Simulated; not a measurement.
Entries from a set of simulations; values are calculated unless marked as measured.

**Lattice dynamics of Ti2CO2 monolayer**

The cell holds 5 atoms: 1 C, 2 Ti and 2 O. Cell: a = 2.977 Å, b = 2.977 Å, c = 32.600 Å, α = 90.0°, β = 90.0°, γ = 120.0°. Vacuum lies along c.

* method: DFT LDA, scalar-relativistic, plane waves, PAW
* program: unnamed code
* settings of one run: cutoff 420 eV, 20×20×1 k-mesh, 4×4×1 q-mesh, fixed occupations
* cost: 2 runs, 35 min in all on 4 threads of Arm Neoverse V1, shared host (the runs of this entry)
* notes: This run has no spin polarisation, although Ti can carry a moment. Values taken over the cell’s volume include its vacuum. The program’s warnings: phonon interpolation lacks quadrupole term and symmetry narrowed by fft grid. In a sheet or slab the interpolated bending branch near Γ is rough, since the rotational sum rule isn’t imposed. The starting cell was built on a prototype and not taken from a measurement. These are harmonic frequencies at zero temperature: anharmonic shifts, linewidths and thermal expansion are left out.
* space group (within 0.01 Å): P-3m1
* area per atom: 1.53 Å²
* gap on the k-mesh: 0.265 eV
* highest optical mode at the zone centre (no LO-TO term): 782 cm⁻¹
* lowest optical zone-centre mode: 143 cm⁻¹
* largest Born charge (third of the trace): 4.82 e
* lowest mode on the q mesh (acoustic modes at Γ apart): 133 cm⁻¹
* highest frequency on the path or at a solved wavevector: 782 cm⁻¹
* zero-point energy per atom: 77.3 meV
* heat capacity at 300 K: 17.8 J/(mol atoms K)
* vibrational entropy at 300 K: 14.8 J/(mol atoms K)
* imaginary modes on the 4×4×1 q mesh: none

The structure is a minimum as far as tested: no mode is imaginary at the 4 irreducible wavevectors of the 4×4×1 mesh, and the softest away from the acoustic zeros lies at 133 cm⁻¹. Without the field, the optical modes at Γ span 143 to 782 cm⁻¹.

[Hosts, paths, dates, database ids (printed as entryN), source tags and the programs' standing remarks are cut or masked in the printed files.]
